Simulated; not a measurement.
**Simulated STM of CS2 on Cu(100), top site**

Aim: Tersoff-Hamann images and vacuum spectra of CS2 on Cu(100), top site.

Method: plane-wave DFT, PBE-D3(BJ), built-in PAW, in the first sound run; inputs show where later runs differ.

This is a report of a sequence of runs, with most program output left out.

### Step 1. The structure

The cell holds 30 atoms: 27 Cu, 2 S and 1 C. Cell: a = 7.658 Å, b = 7.658 Å, c = 23.510 Å, α = 90.0°, β = 90.0°, γ = 90.0°. Vacuum lies along c.

### Step 2. Relaxation

The structure is relaxed first, because levels and dipoles at a surface follow the positions of the outer atoms.

input.yaml reads:

```yaml
crystal:
  lattice:
    - [7.6579664403, 0.0, 0.0]
    - [0.0, 7.6579664403, 0.0]
    - [0.0, 0.0, 23.51]
  atoms:
    - { symbol: Cu, position: [0.0, 0.0, 0.3615482773] }
    - { symbol: Cu, position: [0.0, 0.33333333, 0.3615482773] }
    - { symbol: Cu, position: [0.0, 0.66666667, 0.3615482773] }
    - { symbol: Cu, position: [0.33333333, 0.0, 0.3615482773] }
    - { symbol: Cu, position: [0.33333333, 0.33333333, 0.3615482773] }
    - { symbol: Cu, position: [0.33333333, 0.66666667, 0.3615482773] }
    - { symbol: Cu, position: [0.66666667, 0.0, 0.3615482773] }
    - { symbol: Cu, position: [0.66666667, 0.33333333, 0.3615482773] }
[... 18 atom lines left out ...]
    - { symbol: Cu, position: [0.66666667, 0.66666667, 0.5150999575] }
    - { symbol: S, position: [0.0, 0.203855294, 0.6384517227] }
    - { symbol: C, position: [0.0, 0.0, 0.6384517227] }
    - { symbol: S, position: [1.0, 0.796144706, 0.6384517227] }
kpoints:
  mp_grid: { grid: [4, 4, 1] }
hamiltonian:
  xc: pbe
  dispersion: d3bj
scf:
  occupations: { method: fermi_dirac, width: 0.1 }
  convergence: { dr2_threshold: 1.0e-08 }
efield:
  axis: 3
  dipole_correction: true
  ramp_position: 0.97
  ramp_width: 0.06
relax:
  f_tol: 0.015
  max_steps: 90
  constraints: [{ sites: [0, 1, 2, 3, 4, 5, 6, 7, 8] }]
output:
  write_potential: true
  write_density: true
  volumetric_format: npy
```

The run is started by

```console
> dft run input.yaml --threads 4 --pin off --max-ram 12288MiB --backend cpu --events-out ev --progress --plain --runs-dir out
```

Elapsed: 23 min, on 4 threads of Intel Xeon Platinum 8488C (Sapphire Rapids), shared host; peak memory 8.4 GiB; 86 min of CPU time.

This run has no spin polarisation although its electron count is odd.

Step by step:

| step | energy less that of the first step (eV) | largest force component (eV/Å) |
| --- | --- | --- |
| 1 | 0.0000 | 0.3612 |
| 2 | -0.1277 | 0.3487 |
| 3 | -0.2606 | 0.3102 |
| 4 | -0.3733 | 0.2209 |
| 5 | -0.3968 | 0.2948 |
| 6 | -0.4431 | 0.3264 |
| 7 | -0.5282 | 0.5198 |
| 8 | -0.5295 | 1.7625 |
| 9 | -0.6166 | 0.4382 |
| 10 | -0.7151 | 0.1611 |
| 11 | -0.7180 | 0.0468 |
| 12 | -0.7185 | 0.0072 |

Forces are held to the 4 operations that the run works with; a distortion that breaks them can't arise in this run.

The atoms that moved most (Å):

| atom | dx | dy | dz | length |
| --- | --- | --- | --- | --- |
| C29 | 0.000 | 0.000 | -1.235 | 1.235 |
| S30 | 0.000 | -0.004 | -0.678 | 0.678 |
| S28 | 0.000 | 0.004 | -0.678 | 0.678 |
| Cu19 | 0.000 | 0.000 | -0.233 | 0.233 |
| Cu22 | 0.018 | 0.000 | -0.147 | 0.148 |
| Cu25 | -0.018 | 0.000 | -0.147 | 0.148 |
| Cu23 | 0.017 | 0.008 | -0.101 | 0.103 |
| Cu24 | 0.017 | -0.008 | -0.101 | 0.103 |

Numbers from this step:

```yaml
energy_at_zero_smearing: -180933.7999 eV
work_function_upper_face: 4.817 eV
work_function_lower_face: 4.572 eV
dipole_along_the_normal: -0.07963 e·Å
step_between_the_vacuum_levels: 0.2457 eV
```

The relaxation took 12 steps and lowered the energy by 0.72 eV; the largest force on the free atoms ends at 0.0072 eV/Å.

The work function of the upper face is 4.82 eV.

### Step 3. Images and spectra

This step: plane-wave DFT, PBE-D3(BJ), built-in PAW; Tersoff-Hamann images.

In the Tersoff-Hamann model the current follows the density of the states between the Fermi level and the bias, at the tip's place. That density is a faint tail, so the mesh is dense, empty bands are added and converged tightly, and narrow windows give the spectrum.

input.yaml reads:

```yaml
crystal:
  lattice:
    - [7.6579664403, 0.0, 0.0]
    - [0.0, 7.6579664403, 0.0]
    - [0.0, 0.0, 23.51]
  atoms:
    - { symbol: Cu, position: [0.0, 0.0, 0.3615482773] }
    - { symbol: Cu, position: [0.0, 0.33333333, 0.3615482773] }
    - { symbol: Cu, position: [0.0, 0.66666667, 0.3615482773] }
    - { symbol: Cu, position: [0.33333333, 0.0, 0.3615482773] }
    - { symbol: Cu, position: [0.33333333, 0.33333333, 0.3615482773] }
    - { symbol: Cu, position: [0.33333333, 0.66666667, 0.3615482773] }
    - { symbol: Cu, position: [0.66666667, 0.0, 0.3615482773] }
    - { symbol: Cu, position: [0.66666667, 0.33333333, 0.3615482773] }
[... 18 atom lines left out ...]
    - { symbol: Cu, position: [0.664417454, 0.6656257531, 0.5107939075] }
    - { symbol: S, position: [0.0, 0.2044226407, 0.609617727] }
    - { symbol: C, position: [0.0, 0.0, 0.5859367434] }
    - { symbol: S, position: [1.0, 0.7955773593, 0.609617727] }
kpoints:
  mp_grid: { grid: [8, 8, 1] }
hamiltonian:
  xc: pbe
  dispersion: d3bj
scf:
  occupations: { method: fermi_dirac, width: 0.05 }
  convergence: { dr2_threshold: 1.0e-09 }
  n_extra_bands: 54
efield:
  axis: 3
  dipole_correction: true
  ramp_position: 0.97
  ramp_width: 0.06
output:
  band_densities:
    - { e_range: [-0.3, 0] }
    - { e_range: [-1.0, 0] }
    - { e_range: [-2.0, 0] }
    - { e_range: [0, 0.3] }
    - { e_range: [0, 1.0] }
    - { e_range: [0, 2.0] }
    - { e_range: [-2.0, -1.8] }
    - { e_range: [-1.8, -1.6] }
    - { e_range: [-1.6, -1.4] }
    - { e_range: [-1.4, -1.2] }
    - { e_range: [-1.2, -1.0] }
    - { e_range: [-1.0, -0.8] }
    - { e_range: [-0.8, -0.6] }
    - { e_range: [-0.6, -0.4] }
    - { e_range: [-0.4, -0.2] }
    - { e_range: [-0.2, 0.0] }
    - { e_range: [0.0, 0.2] }
    - { e_range: [0.2, 0.4] }
    - { e_range: [0.4, 0.6] }
    - { e_range: [0.6, 0.8] }
    - { e_range: [0.8, 1.0] }
    - { e_range: [1.0, 1.2] }
    - { e_range: [1.2, 1.4] }
    - { e_range: [1.4, 1.6] }
    - { e_range: [1.6, 1.8] }
    - { e_range: [1.8, 2.0] }
  band_residual_tolerance: 0.0001
  dos: { projected: true, e_range: [-5, 4] }
  write_potential: true
  write_density: true
  volumetric_format: npy
```

Elapsed: 11 min, on 4 threads; peak memory 11 GiB; 41 min of CPU time.

Numbers from this step:

```
energy at zero smearing        : -180933.8202 eV
work function, upper face      : 4.822 eV
work function, lower face      : 4.587 eV
dipole along the normal        : -0.07598 e·Å
decay constant at -0.3 V       : 1.186 Å⁻¹
decay constant at -1 V         : 1.221 Å⁻¹
decay constant at -2 V         : 1.258 Å⁻¹
decay constant at +0.3 V       : 1.190 Å⁻¹
decay constant at +1 V         : 1.170 Å⁻¹
decay constant at +2 V         : 1.079 Å⁻¹
step between the vacuum levels : 0.2344 eV
```

Tip height over the top atom over a1 and a2. Constant current at the density 2.767e-06 e/Å^3, sample bias +0.3 V.

Ten even steps from '_' (2.55 Å) to '@' (4.48 Å):
```
@@@@@@@@@@%%####**++==::........::==++**####%%@@@@@@@@
@@@@@@@@@@%%####**++==::........::==++**####%%@@@@@@@@
@@@@@@@@@@%%%%##**++==::........::==++**##%%%%@@@@@@@@
@@@@@@@@@@%%%%##**++==::........::==++**##%%%%@@@@@@@@
@@@@@@@@@@%%####**++==::........::==++**####%%@@@@@@@@
@@@@@@@@%%%%####**++--::........::--++**####%%%%@@@@@@
@@@@@@@@%%%%##**++==--::........::--==++**##%%%%@@@@@@
@@@@@@%%%%####**++==--::..____..::--==++**####%%%%@@@@
%%%%%%%%%%##****++==::....____....::==++****##%%%%%%%%
%%%%%%######**++==--::..________..::--==++**######%%%%
########****++==--::..____________..::--==++****######
######****++====--::..____________..::--====++****####
********++++==--::..________________..::--==++++******
********++++==--::..________________..::--==++++******
######****++====--::..____________..::--====++****####
########****++==--::..____________..::--==++****######
%%%%%%######**++==--::..________..::--==++**######%%%%
%%%%%%%%%%##****++==::....____....::==++****##%%%%%%%%
@@@@@@%%%%####**++==--::..____..::--==++**####%%%%@@@@
@@@@@@@@%%%%##**++==--::........::--==++**##%%%%@@@@@@
@@@@@@@@%%%%####**++--::........::--++**####%%%%@@@@@@
@@@@@@@@@@%%####**++==::........::==++**####%%@@@@@@@@
@@@@@@@@@@%%%%##**++==::........::==++**##%%%%@@@@@@@@
@@@@@@@@@@%%%%##**++==::........::==++**##%%%%@@@@@@@@
@@@@@@@@@@%%####**++==::........::==++**####%%@@@@@@@@
@@@@@@@@@@%%####**++==::........::==++**####%%@@@@@@@@
@@@@@@@@@@%%####**++==::........::==++**####%%@@@@@@@@
```
Columns: a1 from 0 to 0.963; rows upwards: a2 from 0 to 0.963.

Tip height over the top atom over a1 and a2. Constant current at the density 5.155e-06 e/Å^3, sample bias +1 V.

Values in Å, 12 rows by 16 columns, each cell a mean:
```
4.42 4.39 4.30 4.14 3.92 3.65 3.31 3.03 2.95 3.12 3.46 3.76 4.02 4.22 4.34 4.41
4.44 4.40 4.31 4.16 3.94 3.68 3.34 3.05 2.97 3.15 3.48 3.79 4.04 4.23 4.35 4.42
4.41 4.38 4.29 4.14 3.93 3.66 3.33 3.04 2.97 3.14 3.47 3.77 4.02 4.21 4.33 4.40
4.32 4.28 4.20 4.04 3.83 3.57 3.25 2.98 2.91 3.08 3.39 3.68 3.93 4.12 4.24 4.30
4.14 4.10 4.01 3.86 3.65 3.40 3.10 2.88 2.82 2.96 3.23 3.50 3.74 3.93 4.05 4.12
3.98 3.94 3.85 3.70 3.50 3.27 3.00 2.81 2.77 2.87 3.11 3.36 3.59 3.78 3.89 3.96
4.03 3.99 3.91 3.76 3.55 3.31 3.03 2.83 2.79 2.90 3.15 3.41 3.64 3.83 3.95 4.02
4.23 4.19 4.10 3.95 3.74 3.48 3.17 2.93 2.86 3.01 3.30 3.58 3.83 4.02 4.14 4.21
4.37 4.34 4.25 4.10 3.89 3.62 3.29 3.02 2.94 3.11 3.44 3.73 3.98 4.17 4.29 4.36
4.43 4.39 4.31 4.15 3.94 3.68 3.34 3.05 2.97 3.15 3.49 3.79 4.04 4.23 4.35 4.42
4.43 4.40 4.31 4.15 3.94 3.67 3.32 3.04 2.96 3.14 3.47 3.78 4.03 4.23 4.35 4.42
4.42 4.38 4.29 4.13 3.91 3.64 3.30 3.02 2.95 3.11 3.44 3.75 4.01 4.21 4.33 4.40
```
Columns: a1 from 0 to 0.963; rows upwards: a2 from 0 to 0.963.

Tip height over the top atom over a1 and a2. Constant current at the density 3.204e-06 e/Å^3, sample bias -1 V.

Ten even steps from '_' (2.78 Å) to '@' (4.44 Å):
```
@@@@@@@@%%%%##**++==--::........::--==++**##%%%%@@@@@@
@@@@@@@@%%%%##**++==--::........::--==++**##%%%%@@@@@@
@@@@@@@@%%%%##**++==--::........::--==++**##%%%%@@@@@@
@@@@@@@@@@%%##**++==--::........::--==++**##%%@@@@@@@@
@@@@@@@@@@%%##**++==--::........::--==++**##%%@@@@@@@@
@@@@@@@@%%%%##**++==--::..____..::--==++**##%%%%@@@@@@
@@@@@@@@%%%%##**++==--::..____..::--==++**##%%%%@@@@@@
@@@@@@%%%%####**++==::....____....::==++**####%%%%@@@@
@@@@%%%%%%##**++==--::..________..::--==++**##%%%%%%@@
%%%%%%%%####**++==--::..________..::--==++**####%%%%%%
%%%%######**++==--::..____________..::--==++**######%%
########****++==--::..____________..::--==++****######
######****++====--::..____________..::--====++****####
######****++====--::..____________..::--====++****####
########****++==--::..____________..::--==++****######
%%%%######**++==--::..____________..::--==++**######%%
%%%%%%%%####**++==--::..________..::--==++**####%%%%%%
@@@@%%%%%%##**++==--::..________..::--==++**##%%%%%%@@
@@@@@@%%%%####**++==::....____....::==++**####%%%%@@@@
@@@@@@@@%%%%##**++==--::..____..::--==++**##%%%%@@@@@@
@@@@@@@@%%%%##**++==--::..____..::--==++**##%%%%@@@@@@
@@@@@@@@@@%%##**++==--::........::--==++**##%%@@@@@@@@
@@@@@@@@@@%%##**++==--::........::--==++**##%%@@@@@@@@
@@@@@@@@%%%%##**++==--::........::--==++**##%%%%@@@@@@
@@@@@@@@%%%%##**++==--::........::--==++**##%%%%@@@@@@
@@@@@@@@%%%%##**++==--::........::--==++**##%%%%@@@@@@
@@@@@@@@%%%%##**++==--::........::--==++**##%%%%@@@@@@
```
Columns: a1 from 0 to 0.963; rows upwards: a2 from 0 to 0.963.

Tip height over the top atom over a1 and a2. Constant current at the density 4.009e-06 e/Å^3, sample bias -2 V.

Ten even steps from '0' (2.77 Å) to '9' (4.44 Å):
```
999988765432100123456788999
999988765432100123456788999
999988765432111123456788999
999998776432111123467789999
999998776432111123467789999
999988766432111123466788999
999988765432100123456788999
999887765432100123456778899
998887665421000012456678889
888877654321000012345677888
887776543211000011234567778
777766543210000001234566777
777665443210000001234456677
777665443210000001234456677
777766543210000001234566777
887776543211000011234567778
888877654321000012345677888
998887665421000012456678889
999887765432100123456778899
999988765432100123456788999
999988766432111123466788999
999998776432111123467789999
999998776432111123467789999
999988765432111123456788999
999988765432100123456788999
999988765432100123456788999
999988765432100123456788999
```
Columns: a1 from 0 to 0.963; rows upwards: a2 from 0 to 0.963.

Density over a1 and a2. Constant height 4 Å over the top atom, sample bias -1 V.

Ten even steps from '_' (0.03 × 1e-5 e/Å³) to '@' (1.05 × 1e-5 e/Å³):
```
%%%%##**++==--::..____________________..::--==++**##%%
%%%%##**++==--::....________________....::--==++**##%%
@@@@%%##++==--::....________________....::--==++##%%@@
@@@@%%##**==--::....________________....::--==**##%%@@
@@@@%%##**==--::....________________....::--==**##%%@@
@@@@%%##++==--::..____________________..::--==++##%%@@
%%%%##**++==--::..____________________..::--==++**##%%
####**++==--::....____________________....::--==++**##
****++====--::....____________________....::--====++**
++++====--::....________________________....::--====++
====----::::....________________________....::::----==
----::::::....____________________________....::::::--
::::::::......____________________________......::::::
::::::::......____________________________......::::::
----::::::....____________________________....::::::--
====----::::....________________________....::::----==
++++====--::....________________________....::--====++
****++====--::....____________________....::--====++**
####**++==--::....____________________....::--==++**##
%%%%##**++==--::..____________________..::--==++**##%%
@@@@%%##++==--::..____________________..::--==++##%%@@
@@@@%%##**==--::....________________....::--==**##%%@@
@@@@%%##**==--::....________________....::--==**##%%@@
@@@@%%##++==--::....________________....::--==++##%%@@
%%%%##**++==--::....________________....::--==++**##%%
%%%%##**++==--::..____________________..::--==++**##%%
%%%%##**++==--::..____________________..::--==++**##%%
```
Columns: a1 from 0 to 0.963; rows upwards: a2 from 0 to 0.963.

Table of local density of states 4 A over the top atom by energy, zero at the Fermi level; values in e/(Å³ eV):

| energy (eV) | mean over the cell | over S (atom 28) | over C (atom 29) |
| --- | --- | --- | --- |
| -1.90 | 5.5e-7 | 2.0e-6 | 1.2e-6 |
| -1.70 | 8.6e-7 | 2.6e-6 | 1.9e-6 |
| -1.50 | 5.7e-7 | 1.7e-6 | 1.3e-6 |
| -1.30 | 1.1e-6 | 4.3e-6 | 3.6e-6 |
| -1.10 | 9.0e-7 | 3.4e-6 | 2.9e-6 |
| -0.90 | 9.8e-7 | 3.6e-6 | 2.9e-6 |
| -0.70 | 2.4e-6 | 8.8e-6 | 6.2e-6 |
| -0.50 | 1.2e-6 | 4.6e-6 | 3.6e-6 |
| -0.30 | 2.7e-6 | 7.8e-6 | 7.0e-6 |
| -0.10 | 8.7e-6 | 2.7e-5 | 2.4e-5 |
| 0.10 | 1.2e-5 | 3.9e-5 | 3.5e-5 |
| 0.30 | 4.5e-6 | 1.4e-5 | 1.2e-5 |
| 0.50 | 4.4e-6 | 1.4e-5 | 1.1e-5 |
| 0.70 | 2.5e-6 | 6.4e-6 | 6.4e-6 |
| 0.90 | 2.7e-6 | 4.7e-6 | 3.9e-6 |
| 1.10 | 2.5e-6 | 3.8e-6 | 2.7e-6 |
| 1.30 | 5.6e-6 | 5.9e-6 | 3.8e-6 |
| 1.50 | 4.4e-6 | 6.4e-6 | 4.0e-6 |
| 1.70 | 6.4e-6 | 1.1e-5 | 6.7e-6 |
| 1.90 | 8.7e-6 | 1.4e-5 | 1.2e-5 |

States from 0 to 0.3 eV. Table of planar mean of the window's density by height over the top atom:

| height over the top atom (Å) | planar mean of the window's density (e/Å³) |
| --- | --- |
| 1.50 | 8.7e-4 |
| 1.75 | 5.1e-4 |
| 2.00 | 2.9e-4 |
| 2.25 | 1.7e-4 |
| 2.50 | 9.4e-5 |
| 2.75 | 5.3e-5 |
| 3.00 | 2.9e-5 |
| 3.25 | 1.6e-5 |
| 3.50 | 9.1e-6 |
| 3.75 | 5.0e-6 |
| 4.00 | 2.8e-6 |
| 4.25 | 1.5e-6 |
| 4.50 | 8.4e-7 |
| 4.75 | 4.6e-7 |
| 5.00 | 2.5e-7 |
| 5.25 | 1.4e-7 |
| 5.50 | 7.7e-8 |
| 5.75 | 4.2e-8 |
| 6.00 | 2.3e-8 |
| 6.25 | 1.3e-8 |
| 6.50 | 7.2e-9 |
| 6.75 | 4.0e-9 |
| 7.00 | 2.3e-9 |
| 7.25 | 1.3e-9 |

Projected DOS per atom over height of the atomic layer and energy from the Fermi level. Layers: Cu9 Cu9 Cu9 C S2 from below.

Ten even steps from '0' (0.07 states/eV) to '9' (5.75 states/eV), each cell a mean:
```
00000
00000
00000
00000
00000
00000
00010
00010
00000
00000
00000
00000
10100
85601
95900
73600
56601
33401
24200
25200
13100
01000
```
Columns: height of the atomic layer (Å) from 8.5 to 14.3 (not evenly spaced); rows upwards: energy from the Fermi level (eV) from -4.97 to 3.92.

[end of part 1 of 2]

[Logs are printed without paths, hosts, clocks, repeated set-up lines and the standing remarks that a program may print on its own settings, such as how far it seeks lower states.]

[Hosts, paths, dates, database ids (printed as entryN), source tags and the programs' standing remarks are cut or masked in the printed files.]
